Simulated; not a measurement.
# Cs on Au(100): change of the work function, part 2 of 6

Aim: the work function of Au(100) at several coverages of Cs (bridge site), and the dipole that each adsorbate carries.

Plane-wave DFT, PBE, built-in PAW (the session's first sound run).

So far, work function, upper face (eV): step 2 (the clean slab) 5.09.

### Step 3. Adsorbate added, k-mesh 4×4×1, coverage 0.111 ML

System of this step: Cs/Au(100). The cell holds 37 atoms: 36 Au and 1 Cs. Its edges and angles: a = 8.655 Å, b = 8.655 Å, c = 28.033 Å, α = 90.0°, β = 90.0°, γ = 90.0°. Vacuum lies along c.

The clean slab as it ended is repeated in the plane and the adsorbate is set on one face; the cell's size fixes the coverage, and the k-mesh shrinks with it to keep the sampling density about even. Adsorbate and upper layers relax, since the dipole depends on the height.

Input file input.yaml:

```yaml
crystal:
  lattice:
    - [8.6549870016, 0.0, 0.0]
    - [0.0, 8.6549870016, 0.0]
    - [0.0, 0.0, 28.0327933781]
  atoms:
    - { symbol: Au, position: [0.1666666667, 0.1666666667, 0.3210525572] }
    - { symbol: Au, position: [0.0, 0.0, 0.3938244702] }
    - { symbol: Au, position: [0.1666666667, 0.1666666667, 0.470483504] }
    - { symbol: Au, position: [0.0, 0.0, 0.546241404] }
    - { symbol: Au, position: [0.1666666667, 0.5, 0.3210525572] }
    - { symbol: Au, position: [0.0, 0.3333333333, 0.3938244702] }
    - { symbol: Au, position: [0.1666666667, 0.5, 0.470483504] }
    - { symbol: Au, position: [0.0, 0.3333333333, 0.546241404] }
    - { symbol: Au, position: [0.1666666667, 0.8333333333, 0.3210525572] }
    - { symbol: Au, position: [0.0, 0.6666666667, 0.3938244702] }
    - { symbol: Au, position: [0.1666666667, 0.8333333333, 0.470483504] }
    - { symbol: Au, position: [0.0, 0.6666666667, 0.546241404] }
    - { symbol: Au, position: [0.5, 0.1666666667, 0.3210525572] }
    - { symbol: Au, position: [0.3333333333, 0.0, 0.3938244702] }
    - { symbol: Au, position: [0.5, 0.1666666667, 0.470483504] }
    - { symbol: Au, position: [0.3333333333, 0.0, 0.546241404] }
    - { symbol: Au, position: [0.5, 0.5, 0.3210525572] }
    - { symbol: Au, position: [0.3333333333, 0.3333333333, 0.3938244702] }
    - { symbol: Au, position: [0.5, 0.5, 0.470483504] }
    - { symbol: Au, position: [0.3333333333, 0.3333333333, 0.546241404] }
    - { symbol: Au, position: [0.5, 0.8333333333, 0.3210525572] }
    - { symbol: Au, position: [0.3333333333, 0.6666666667, 0.3938244702] }
    - { symbol: Au, position: [0.5, 0.8333333333, 0.470483504] }
    - { symbol: Au, position: [0.3333333333, 0.6666666667, 0.546241404] }
    - { symbol: Au, position: [0.8333333333, 0.1666666667, 0.3210525572] }
    - { symbol: Au, position: [0.6666666667, 0.0, 0.3938244702] }
    - { symbol: Au, position: [0.8333333333, 0.1666666667, 0.470483504] }
    - { symbol: Au, position: [0.6666666667, 0.0, 0.546241404] }
    - { symbol: Au, position: [0.8333333333, 0.5, 0.3210525572] }
    - { symbol: Au, position: [0.6666666667, 0.3333333333, 0.3938244702] }
    - { symbol: Au, position: [0.8333333333, 0.5, 0.470483504] }
    - { symbol: Au, position: [0.6666666667, 0.3333333333, 0.546241404] }
    - { symbol: Au, position: [0.8333333333, 0.8333333333, 0.3210525572] }
    - { symbol: Au, position: [0.6666666667, 0.6666666667, 0.3938244702] }
    - { symbol: Au, position: [0.8333333333, 0.8333333333, 0.470483504] }
    - { symbol: Au, position: [0.6666666667, 0.6666666667, 0.546241404] }
    - { symbol: Cs, position: [0.1666666667, 0.0, 0.6789474428] }
kpoints:
  mp_grid: { grid: [4, 4, 1] }
hamiltonian:
  xc: pbe
scf:
  occupations: { method: fermi_dirac, width: 0.1 }
  convergence: { dr2_threshold: 1.0e-08 }
efield:
  axis: 3
  dipole_correction: true
  ramp_position: 0.97
  ramp_width: 0.06
relax:
  f_tol: 0.02
  max_steps: 60
  constraints:
    - { sites: [0, 1, 4, 5, 8, 9, 12, 13, 16, 17, 20, 21, 24, 25, 28, 29, 32, 33] }
output:
  bader: true
  write_potential: true
  write_density: true
  volumetric_format: npy
```

On the command line:

```sh
> dft run input.yaml --threads 4 --pin off --max-ram 12288MiB --backend cpu --events-out ev --progress --plain --runs-dir out
```

Numbers of over 12 decimals in the logs are rounded to 6 here.

The log of the run:

```text
[...]
Crystal: 37 atoms, lattice volume = 2099.903 Å³
Basis set: ecut = 420 eV, 41069 PW (Γ), exchange–correlation on 120×120×384 points (8 copies of the dense FFT grid, shifted against one another)
Bands: 416, of which v1, the nominal top of the filled ones, is band 347 counted from 1 (346 counted from 0)
Symmetry: 4 space group operations
[...]
k-points: 9 of 16
[...]
SCF iter   1: F=—  HF=-479040.254740 eV  |F-HF|=—  |Δ(HF+E_count)|=         —  Δρ=3.07e-3  dr2=4.72e0  ethr=1.77e-3  p=1.666 e·Å  D=1.44e-1 V/Å  ΔV_dip=-4.02 eV  dr2_dipole=7.06e-1  V_vac-E_F(+/−)=0.71/4.73 eV  ⟨swp⟩=7.4  Hψ=15159  notcnv=0  defer=165
[...]
SCF iter  11: F=-479040.002218 eV  HF=-479040.002218 eV  |F-HF|=3.14e-9  |Δ(HF+E_count)|=   4.83e-9  Δρ=1.78e-7  dr2=1.21e-9  ethr=1.44e-12  p=1.541 e·Å  D=1.33e-1 V/Å  ΔV_dip=-3.72 eV  dr2_dipole=2.10e-13  V_vac-E_F(+/−)=1.34/5.07 eV  ⟨swp⟩=9.2  Hψ=23171  notcnv=0
SCF 1 converged in 11 iterations: F = -479040.002218 eV  dr2 = 1.21e-9
[...]
relax step   1: F+E_penalty+E_count = -479040.00221835 eV  Δ(F+E_penalty+E_count) = +0.000e0 eV  max|allowed force component| = 8.288e-1 eV/Å  Δτ_max = 0.0000 Å  (11 SCF iters, accepted)
[...]
SCF iter   8: F=-479040.125283 eV  HF=-479040.125283 eV  |F-HF|=6.52e-9  |Δ(HF+E_count)|=   3.06e-8  Δρ=4.36e-7  dr2=6.52e-9  ethr=1.44e-12  p=1.492 e·Å  D=1.29e-1 V/Å  ΔV_dip=-3.60 eV  dr2_dipole=3.16e-11  V_vac-E_F(+/−)=1.46/5.07 eV  ⟨swp⟩=10.0  Hψ=25386  notcnv=0
SCF 2 converged in 8 iterations: F = -479040.125283 eV  dr2 = 6.52e-9
[...]
relax step   2: F+E_penalty+E_count = -479040.12528267 eV  Δ(F+E_penalty+E_count) = -1.231e-1 eV  max|allowed force component| = 7.724e-1 eV/Å  Δτ_max = 0.1458 Å  (8 SCF iters, accepted)
SCF iter   1: F=—  HF=-479040.267815 eV  |F-HF|=—  |Δ(HF+E_count)|=         —  Δρ=6.54e-4  dr2=1.55e-2  ethr=4.38e-5  p=1.492 e·Å  D=1.29e-1 V/Å  ΔV_dip=-3.60 eV  dr2_dipole=4.03e-3  V_vac-E_F(+/−)=1.47/5.07 eV  ⟨swp⟩=6.0  Hψ=9251  notcnv=0  defer=270
[...]
SCF iter   8: F=-479040.269267 eV  HF=-479040.269267 eV  |F-HF|=4.31e-9  |Δ(HF+E_count)|=   2.22e-8  Δρ=4.50e-7  dr2=7.49e-9  ethr=1.44e-12  p=1.389 e·Å  D=1.20e-1 V/Å  ΔV_dip=-3.36 eV  dr2_dipole=7.50e-11  V_vac-E_F(+/−)=1.72/5.07 eV  ⟨swp⟩=7.6  Hψ=26828  notcnv=0
SCF 3 converged in 8 iterations: F = -479040.269267 eV  dr2 = 7.49e-9
[...]
relax step   3: F+E_penalty+E_count = -479040.26926686 eV  Δ(F+E_penalty+E_count) = -1.440e-1 eV  max|allowed force component| = 5.815e-1 eV/Å  Δτ_max = 0.1901 Å  (8 SCF iters, accepted)
[...]
relax step   4: F+E_penalty+E_count = -479040.35622897 eV  Δ(F+E_penalty+E_count) = -8.696e-2 eV  max|allowed force component| = 2.678e-1 eV/Å  Δτ_max = 0.1950 Å  (8 SCF iters, accepted)
[...]
relax step   5: F+E_penalty+E_count = -479040.37005592 eV  Δ(F+E_penalty+E_count) = -1.383e-2 eV  max|allowed force component| = 1.380e-1 eV/Å  Δτ_max = 0.2000 Å  (9 SCF iters, accepted)
[...]
relax step   6: F+E_penalty+E_count = -479040.38329693 eV  Δ(F+E_penalty+E_count) = -1.324e-2 eV  max|allowed force component| = 6.441e-2 eV/Å  Δτ_max = 0.0537 Å  (8 SCF iters, accepted)
SCF iter   1: F=—  HF=-479040.384530 eV  |F-HF|=—  |Δ(HF+E_count)|=         —  Δρ=1.91e-4  dr2=1.81e-3  ethr=2.11e-6  p=1.161 e·Å  D=1.00e-1 V/Å  ΔV_dip=-2.81 eV  dr2_dipole=4.87e-4  V_vac-E_F(+/−)=2.27/5.07 eV  ⟨swp⟩=3.4  Hψ=7055  notcnv=0  defer=361
[...]
SCF iter   7: F=-479040.384752 eV  HF=-479040.384752 eV  |F-HF|=8.21e-9  |Δ(HF+E_count)|=   1.77e-8  Δρ=3.04e-7  dr2=2.76e-9  ethr=1.44e-12  p=1.178 e·Å  D=1.02e-1 V/Å  ΔV_dip=-2.85 eV  dr2_dipole=2.16e-11  V_vac-E_F(+/−)=2.23/5.07 eV  ⟨swp⟩=9.3  Hψ=24126  notcnv=0
SCF 7 converged in 7 iterations: F = -479040.384752 eV  dr2 = 2.76e-9
relax step   7: F+E_penalty+E_count = -479040.38475237 eV  Δ(F+E_penalty+E_count) = -1.455e-3 eV  max|allowed force component| = 1.175e-2 eV/Å  Δτ_max = 0.0282 Å  (7 SCF iters, accepted)
NSCF: frozen V_eff on 9 k-points
the search or the solves at the SCF's close seem to have found levels that the self-consistency loop had missed (the run counts 1). By its estimate they hold under 1e-12 electrons; where the run keeps them, the occupations were computed again with them
[...]
SCF converged after 7 iterations
Free energy (F): -479040.384752 eV
[...]
Internal energy: -479040.021581 eV  (E = F + TS)
E sigma→0 (E₀):  -479040.203167 eV
Entropy (-TS):   -0.363172 eV (-9.815 meV/atom)
Fermi energy:    3.653052 eV
Dipole field:    D = 0.101529 V/Å  (p = 1.178228 e·Å, saw-weighted, corrected)
Work function:   Φ+ = 2.2280 eV   Φ− = 5.0741 eV
[...]
--- Forces (eV/Å), atoms counted from 1 ---
  atom   1  Au     0.00000000    -0.00436131    -0.33336881
  atom   2  Au    -0.01985653     0.00000000     0.33261571
  atom   3  Au     0.00000000     0.00677709    -0.00097249
  atom   4  Au    -0.00001932     0.00000000     0.00241125
  atom   5  Au     0.00000000     0.00000000    -0.32924048
  atom   6  Au    -0.00503502     0.03275049     0.34794232
  atom   7  Au     0.00000000     0.00000000    -0.00471816
  atom   8  Au    -0.00034958    -0.00255640     0.00152994
  atom   9  Au     0.00000000     0.00436131    -0.33336881
  atom  10  Au    -0.00503502    -0.03275049     0.34794232
  atom  11  Au     0.00000000    -0.00677709    -0.00097249
  atom  12  Au    -0.00034958     0.00255640     0.00152994
  atom  13  Au    -0.00340109    -0.00337039    -0.33881927
  atom  14  Au     0.01985653     0.00000000     0.33261571
  atom  15  Au     0.00165825     0.00819225    -0.00633876
  atom  16  Au     0.00001932     0.00000000     0.00241125
  atom  17  Au     0.00095271     0.00000000    -0.32879330
  atom  18  Au     0.00503502     0.03275049     0.34794232
  atom  19  Au     0.00038013     0.00000000    -0.00401165
  atom  20  Au     0.00034958    -0.00255640     0.00152994
  atom  21  Au    -0.00340109     0.00337039    -0.33881927
  atom  22  Au     0.00503502    -0.03275049     0.34794232
  atom  23  Au     0.00165825    -0.00819225    -0.00633876
  atom  24  Au     0.00034958     0.00255640     0.00152994
  atom  25  Au     0.00340109    -0.00337039    -0.33881927
  atom  26  Au     0.00000000     0.00000000     0.32907672
  atom  27  Au    -0.00165825     0.00819225    -0.00633876
  atom  28  Au     0.00000000     0.00000000     0.00297144
  atom  29  Au    -0.00095271     0.00000000    -0.32879330
  atom  30  Au     0.00000000     0.04122382     0.33247183
  atom  31  Au    -0.00038013     0.00000000    -0.00401165
  atom  32  Au     0.00000000     0.00046508    -0.00215826
  atom  33  Au     0.00340109     0.00337039    -0.33881927
  atom  34  Au     0.00000000    -0.04122382     0.33247183
  atom  35  Au    -0.00165825    -0.00819225    -0.00633876
  atom  36  Au     0.00000000    -0.00046508    -0.00215826
  atom  37  Cs     0.00000000     0.00000000    -0.01174680
  max |Σ_I F_I| component: 1.18e-5 eV/Å
--- Band table (eV; the first three rows and the last of 9) ---
  k-point 0: bands = [... 343 lower, 2.8791, 2.9298, 2.9608, 2.9621, 2.9990, 3.4290, 3.4367, 3.4512, ... 65 higher]
  k-point 1: bands = [... 343 lower, 2.7092, 3.1864, 3.1872, 3.2015, 3.2037, 3.2594, 3.8666, 4.3415, ... 65 higher]
  k-point 2: bands = [... 343 lower, 3.5290, 3.6766, 3.7597, 3.7641, 3.7649, 3.8012, 3.8330, 3.8461, ... 65 higher]
  k-point 8: bands = [... 343 lower, 4.0566, 4.0576, 4.0593, 4.0675, 4.0742, 4.5122, 4.5515, 4.5659, ... 65 higher]
--- Relaxed structure (7 steps of the walk, 7 accepted, 0 SCFs on fresh bases) ---
  F+E_penalty+E_count = -479040.38475237 eV   max|allowed force component| = 1.175e-2 eV/Å
  atoms:
    - { symbol: Au, position: [0.166667, 0.166667, 0.3210525572] }
    - { symbol: Au, position: [1.6666659794015235e-11, 0.0, 0.3938244702] }
    - { symbol: Au, position: [0.166667, 0.167746, 0.470079] }
    - { symbol: Au, position: [-0.00311078, 0.0, 0.544831] }
    - { symbol: Au, position: [0.166667, 0.500000, 0.3210525572] }
    - { symbol: Au, position: [1.6666659794015235e-11, 0.333333, 0.3938244702] }
    - { symbol: Au, position: [0.166667, 0.500000, 0.471174] }
    - { symbol: Au, position: [0.000259527, 0.333066, 0.547863] }
    - { symbol: Au, position: [0.166667, 0.8333333333, 0.3210525572] }
    - { symbol: Au, position: [1.6666659794015235e-11, 0.666667, 0.3938244702] }
    - { symbol: Au, position: [0.166667, 0.832254, 0.470079] }
    - { symbol: Au, position: [0.000259527, 0.666934, 0.547863] }
    - { symbol: Au, position: [0.500000, 0.166667, 0.3210525572] }
    - { symbol: Au, position: [0.333333, 0.0, 0.3938244702] }
    - { symbol: Au, position: [0.500707, 0.167725, 0.470298] }
    - { symbol: Au, position: [0.336444, 0.0, 0.544831] }
    - { symbol: Au, position: [0.500000, 0.500000, 0.3210525572] }
    - { symbol: Au, position: [0.333333, 0.333333, 0.3938244702] }
    - { symbol: Au, position: [0.499756, 0.500000, 0.471107] }
    - { symbol: Au, position: [0.333074, 0.333066, 0.547863] }
    - { symbol: Au, position: [0.500000, 0.8333333333, 0.3210525572] }
    - { symbol: Au, position: [0.333333, 0.666667, 0.3938244702] }
    - { symbol: Au, position: [0.500707, 0.832275, 0.470298] }
    - { symbol: Au, position: [0.333074, 0.666934, 0.547863] }
    - { symbol: Au, position: [0.833333, 0.166667, 0.3210525572] }
    - { symbol: Au, position: [0.666667, 0.0, 0.3938244702] }
    - { symbol: Au, position: [0.832627, 0.167725, 0.470298] }
    - { symbol: Au, position: [0.666667, 0.0, 0.547421] }
    - { symbol: Au, position: [0.833333, 0.500000, 0.3210525572] }
    - { symbol: Au, position: [0.666667, 0.333333, 0.3938244702] }
    - { symbol: Au, position: [0.833578, 0.500000, 0.471107] }
    - { symbol: Au, position: [0.666667, 0.333195, 0.547278] }
    - { symbol: Au, position: [0.833333, 0.8333333333, 0.3210525572] }
    - { symbol: Au, position: [0.666667, 0.666667, 0.3938244702] }
    - { symbol: Au, position: [0.832627, 0.832275, 0.470298] }
    - { symbol: Au, position: [0.666667, 0.666805, 0.547278] }
    - { symbol: Cs, position: [0.166667, 0.0, 0.653605] }
--- Bader charges: 37 sites ---
  site symbol  charge [e]  shift [e]
     0     Au     -0.0356     0.0000
     1     Au      0.0400     0.0000
     2     Au      0.0218     0.0000
     3     Au     -0.1705     0.0000
     4     Au     -0.0361     0.0000
     5     Au      0.0394     0.0000
     6     Au      0.0245     0.0000
     7     Au     -0.1160     0.0000
     8     Au     -0.0356     0.0000
     9     Au      0.0394     0.0000
    10     Au      0.0218     0.0000
    11     Au     -0.1160     0.0000
    12     Au     -0.0359     0.0000
    13     Au      0.0400     0.0000
    14     Au      0.0242     0.0000
    15     Au     -0.1704     0.0000
    16     Au     -0.0354     0.0000
    17     Au      0.0394     0.0000
    18     Au      0.0262     0.0000
    19     Au     -0.1160     0.0000
    20     Au     -0.0359     0.0000
    21     Au      0.0394     0.0000
    22     Au      0.0242     0.0000
    23     Au     -0.1160     0.0000
    24     Au     -0.0359     0.0000
    25     Au      0.0412     0.0000
    26     Au      0.0242     0.0000
    27     Au     -0.0955     0.0000
    28     Au     -0.0354     0.0000
    29     Au      0.0382     0.0000
    30     Au      0.0262     0.0000
    31     Au     -0.0804     0.0000
    32     Au     -0.0359     0.0000
    33     Au      0.0382     0.0000
    34     Au      0.0242     0.0000
    35     Au     -0.0804     0.0000
    36     Cs      0.8106     0.0000
  estimated error of the sums over rays = 3.1e-4 e
```

Elapsed: 44 min, on 4 threads of Arm Neoverse V1, shared host; peak memory 9.8 GiB; 2.9 h of CPU time.

Step by step:

```
step  energy less that of the first step (eV)  largest force component (eV/Å)
   1                                   0.0000                          0.8288
   2                                  -0.1231                          0.7724
   3                                  -0.2670                          0.5815
   4                                  -0.3540                          0.2678
   5                                  -0.3678                          0.1380
   6                                  -0.3811                          0.0644
   7                                  -0.3825                          0.0117
```

The run keeps the 4 symmetry operations that it works with, so distortions that break them were not tested.

The atoms that moved most (Å):

```
atom      dx      dy      dz  length
Cs37   0.000   0.000  -0.710   0.710
 Au4  -0.027   0.000  -0.040   0.048
Au16   0.027   0.000  -0.040   0.048
Au20  -0.002  -0.002   0.045   0.046
 Au8   0.002  -0.002   0.045   0.046
Au24  -0.002   0.002   0.045   0.046
Au12   0.002   0.002   0.045   0.046
Au28   0.000   0.000   0.033   0.033
```

The relaxed structure:

```
Au Cs
1.0
     8.65499    0.00000    0.00000
     0.00000    8.65499    0.00000
     0.00000    0.00000   28.03279
Au Cs
36 1
Cartesian
  1.4425 1.4425 9.0000
  0.0000 0.0000 11.0400
  1.4425 1.4518 13.1776
  -0.0269 0.0000 15.2731
  1.4425 4.3275 9.0000
  0.0000 2.8850 11.0400
  1.4425 4.3275 13.2083
  0.0022 2.8827 15.3581
  1.4425 7.2125 9.0000
  0.0000 5.7700 11.0400
  1.4425 7.2031 13.1776
  0.0022 5.7723 15.3581
  4.3275 1.4425 9.0000
  2.8850 0.0000 11.0400
  4.3336 1.4517 13.1838
  2.9119 0.0000 15.2731
  4.3275 4.3275 9.0000
  2.8850 2.8850 11.0400
  4.3254 4.3275 13.2065
  2.8827 2.8827 15.3581
  4.3275 7.2125 9.0000
  2.8850 5.7700 11.0400
  4.3336 7.2033 13.1838
  2.8827 5.7723 15.3581
  7.2125 1.4425 9.0000
  5.7700 0.0000 11.0400
  7.2064 1.4517 13.1838
  5.7700 0.0000 15.3457
  7.2125 4.3275 9.0000
  5.7700 2.8850 11.0400
  7.2146 4.3275 13.2065
  5.7700 2.8838 15.3417
  7.2125 7.2125 9.0000
  5.7700 5.7700 11.0400
  7.2064 7.2033 13.1838
  5.7700 5.7712 15.3417
  1.4425 0.0000 18.3224
```

This step gave:

| Quantity | Value |
| --- | --- |
| energy at zero smearing | -479040.2032 eV |
| work function, upper face | 2.228 eV |
| work function, lower face | 5.074 eV |
| dipole along the normal | 1.178 e·Å |
| step between the vacuum levels | -2.846 eV |

Running mean over 2.04 Å of the planar mean; the ramp of the sawtooth is left out. Electron's electrostatic potential energy less the Fermi level against z:

z (Å), electron's electrostatic potential energy less the Fermi level (eV) and a bar from the least value:
```
        4       5.07 ##############################
        5       5.07 ##############################
        6       5.03 ##############################
        7       4.42 #############################
        8      -1.98 ##############
        9      -7.96 #
       10      -8.52 
       11      -8.55 
       12      -7.70 ##
       13      -8.34 
       14      -7.70 ##
       15      -7.88 #
       16      -5.04 ########
       17       1.96 #######################
       18       1.94 #######################
       19       1.56 ######################
       20       2.04 #######################
       21       2.22 ########################
       22       2.23 ########################
       23       2.23 ########################
       24       2.23 ########################
```

The relaxation took 7 steps and lowered the energy by 0.38 eV; the largest force on the free atoms ends at 0.012 eV/Å.

The covered face has 2.23 eV, -2.86 eV against the clean one; the bare back face has moved by +0.03 eV, a measure of how thin the slab is.

[end of part 2 of 6]

[Logs are printed without paths, hosts, clocks, repeated set-up lines and the standing remarks that a program may print on its own settings, such as how far it seeks lower states.]

[Hosts, paths, dates, database ids (printed as entryN), source tags and the programs' standing remarks are cut or masked in the printed files.]

[Maps of the electrostatic potential energy from the program leave out the sawtooth potential of an applied field or a dipole correction, so their vacuum need not be flat; planar profiles and work functions include it.]
